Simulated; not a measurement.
# Capacitance of a 6.5 Å vacuum gap between two Au(100) faces, from the image plane of one face

In a tunnelling microscope or a nanogap device, two metal faces stand a few ångströms apart. Their capacitance fixes the surface charge and the field at a given voltage. The plate formula needs a plate distance, and at this scale it matters whether that distance is counted from the nuclei or from the charge. We ask for the capacitance per area of two Au(100) faces whose outermost atomic planes are 6.5 Å apart, and for the charge that a voltage moves.

## Only the centroids of the charge count

Let δρ(z) be the change of the charge density on applying the voltage, averaged parallel to the faces. Poisson's equation relates it to the change of the potential:

d²φ/dz² = −δρ/ε₀

Deep inside both metals the field vanishes. Integrating twice across the junction then gives the potential drop

U = (1/ε₀) ∫ z δρ dz

If δρ consists of a charge −σ on one face and +σ on the other, the integral is σ times the distance d_e between their centroids, whatever their shapes. Hence U = σd_e/ε₀.

The centroid of the screening charge defines the image plane, at a distance z₀ outside the last nuclei. Against an ideal electrode at distance g_e from those nuclei, the capacitance per area is ε₀/(g_e − z₀). A second real face has its charge a distance z₀ in front of its own nuclei, so g_e = g − z₀ and

C/A = ε₀/(g − 2z₀), Q = CU

Two approximations enter here. Each face is taken to screen as it would alone, so the two charges must not overlap. The image plane is also taken as independent of the field. In fact it moves outwards on the negative electrode and inwards on the positive one, but these shifts cancel to first order in d_e.

## The image plane from a slab

A metal slab that screens a uniform outer field F₀ completely carries charges ±ε₀F₀ per area on its faces. With t the distance between its outer atomic planes, the charges lie ℓ = t + 2z₀ apart. The dipole per area is ε₀F₀ℓ, so a cell of area A_s has a dipole per unit field

α = ε₀A_sℓ

A computed α therefore yields z₀ without any calculation of the junction, provided that each face carries the full charge. In the slab used below, the charge counted on a face is slightly smaller, and its centroid lies slightly further out than the z₀ obtained from α. We use the value from α.

## Worked example

| quantity | symbol | value | unit | origin |
| --- | --- | --- | --- | --- |
| gap between the outermost atomic planes | g | 6.500 | Å | computed [1] |
| area of the junction's cell | A | 8.316 | Å² | computed [1] |
| drop of the electrostatic potential across the junction at an applied bias of 0.6 V | U | 0.5965 | V | computed [1] |
| dipole of a cell of a Au(100) slab per unit field | α | 0.6935 | e Å²/V | computed [2] |
| area of that cell | A_s | 8.323 | Å² | computed [2] |
| distance between that slab's outer atomic planes | t | 12.24 | Å | computed [2] |
| computed tunnel current through one cell at that bias | I | 5.60×10⁻⁸ | A | computed [1] |

[1] Computed: unnamed code, plane-wave DFT, PBEsol, PAW files; density and current solved under bias between two reservoirs (Landauer), atoms at typed places.

[2] Computed: unnamed code, plane-wave DFT, LDA, built-in PAW; screening of a field by a metal slab.

Constants: ε_0 = 8.8542×10⁻¹² F/m; e = 1.6022×10⁻¹⁹ C.

The distances g and t are settings of the two calculations, not results: the atoms were placed and not relaxed. We first express the permittivity in units suited to the slab data, with 1 m = 10¹⁰ Å:

ε̃₀ = (8.8542×10⁻¹²)/(1.6022×10⁻¹⁹) × 10⁻¹⁰ = 0.005526 e/(V Å)

The distance between the slab's charge sheets is

ℓ = α/(ε̃₀A_s) = 0.6935/(0.005526 × 8.323) = 15.08 Å

Half of its excess over t is the image-plane distance:

z₀ = (ℓ − t)/2 = (15.08 − 12.24)/2 = 1.42 Å

The electrical gap follows:

d_e = g − 2z₀ = 6.500 − 2 × 1.42 = 3.66 Å

With 1 F/m² = 100 µF/cm², the capacitance per area is

C/A = (8.8542×10⁻¹² F/m)/(3.66×10⁻¹⁰ m) × 100 = 2.42 µF/cm²

Each volt thus moves 2.42 µC per square centimetre. Counting the distance from the nuclei would have given

C₀/A = (8.8542×10⁻¹² F/m)/(6.500×10⁻¹⁰ m) × 100 = 1.36 µF/cm²

For the computed potential drop, the number of electrons moved per cell is

N = (C/A)AU/e = (2.42×10⁻² × 8.316×10⁻²⁰ × 0.5965)/(1.6022×10⁻¹⁹) = 0.00749

The field between the charge sheets is

F = U/d_e = 0.5965/3.66 × 10 = 1.63 V/nm

Finally, the computed tunnel current carries the stored charge across in

τ = Ne/I = 0.00749 × (1.6022×10⁻¹⁹)/(5.60×10⁻⁸) × 10¹⁵ = 21 fs

| step | symbol | value | unit |
| --- | --- | --- | --- |
| vacuum permittivity in e/(V Å) | ε~_0 | 0.005526 | e/(V Å) |
| distance between the slab's two sheets of screening charge | ℓ | 15.08 | Å |
| image plane outside the top atoms | z_0 | 1.42 | Å |
| electrical gap | d_e | 3.66 | Å |
| capacitance per area | C/A | 2.42 | µF/cm² |
| classical value from the nuclei's distance | C_0/A | 1.36 | µF/cm² |
| electrons moved per cell | N | 0.00749 | e |
| field in the gap | F | 1.63 | V/nm |
| time in which that current carries the stored charge across | τ | 21 | fs |

## Against the junction under bias

The reference is a density-functional calculation (PBEsol) of the whole junction between two reservoirs. It counts the electrons moved across a plane in the gap and divides by the potential drop.

| quantity | this estimate | held against | unit | estimate less reference |
| --- | --- | --- | --- | --- |
| capacitance per area; reference: electrons moved from one electrode's side to the other under self-consistent bias, over the drop | 2.42 | 2.37 (a) | µF/cm² | +0.050 (+2.1 %) |
| electrons moved per cell | 0.00749 | 0.00733 (a) | e | +1.6×10⁻⁴ (+2.2 %) |
| classical plate formula, for contrast | 1.36 | 2.37 (a) | µF/cm² | −1.01 (−43 %) |

(a) Full calculation, as in [1].

The estimate is about 2 % high. With the centroid taken directly from the charge on one face of the slab, z₀ would be larger and the estimate higher still. The first two rows are one test, since the same area and voltage turn capacitance into charge. The plate formula with the distance between nuclei misses by 43 %, so the position of the screening charge is the main correction.

Overlap is one possible cause of the remaining difference. Where the tails of the two charges cross the counting plane they cancel, and the count falls. Outside a metal the density drops by a factor e in roughly half an ångström, and the middle of the gap lies about 1.8 Å from either centroid. A few per cent of each charge may therefore lie beyond it. This rough argument gives the right sign and a sufficient size, but it does not show that overlap is the cause. The slab and the junction were also computed with different functionals, and no test of their k meshes is included. Both calculations warn that the exchange-correlation potential is rough where the density is thin, as it is in the gap and outside the slab. How much this changes either result is not known.

Leakage also lowers the stored charge, because scattering states spread it over both sides. Here, however, I/U is only about a thousandth of the conductance quantum per cell. The loss should be of that order, which is too small to matter.

## Where the picture ends

The formula diverges at g = 2z₀ = 2.84 Å. It fails before that, as the tails merge and the tunnel current grows. Even at 6.5 Å the gap is no storage capacitor: with the reservoirs cut off, the charge would decay on the time scale τ.

The cell used here is that of the unreconstructed surface, with unrelaxed atoms. Relaxation would move the top nuclei, from which both g and z₀ are counted. Clean Au(100) tends to form a denser, nearly hexagonal top layer, whose image plane need not lie at the same height.

## The limiting input

The accuracy rests on the slab dipole α, because z₀ is half the small difference between two long distances. For small errors,

δC/C = 2δz₀/d_e = δℓ/d_e, with δℓ/ℓ = δα/α

An error of 1 % in α moves ℓ by about 0.15 Å and the capacitance by about 4 %. The 2 % by which the estimate exceeds the reference thus corresponds to half a per cent in α, or 0.04 Å in z₀. The change from the LDA of the slab to the PBEsol of the junction may contribute to it, but no slab with PBEsol is compared here. What the comparison supports is agreement within a few per cent at this one gap; it does not tell which cause accounts for the rest. In an experiment the gap itself would matter as much: 0.1 Å more in g lowers the capacitance by about 3 %.

Wall times in the study that this comes from, which may hold more runs than are used here (Au, cutoff 420 eV), on shared hosts:

| run | level | atoms | k-mesh | hardware | runs | wall time |
| --- | --- | --- | --- | --- | --- | --- |
| SCF | LDA | 7 | 18×18×1 | 4 threads of Arm Neoverse V1 | 8 | 38 to 46 s each |
| SCF and current under bias | PBEsol | 24 | 7×7×1 | 8 threads of Arm Neoverse V1 | 1 | 3.4 min |
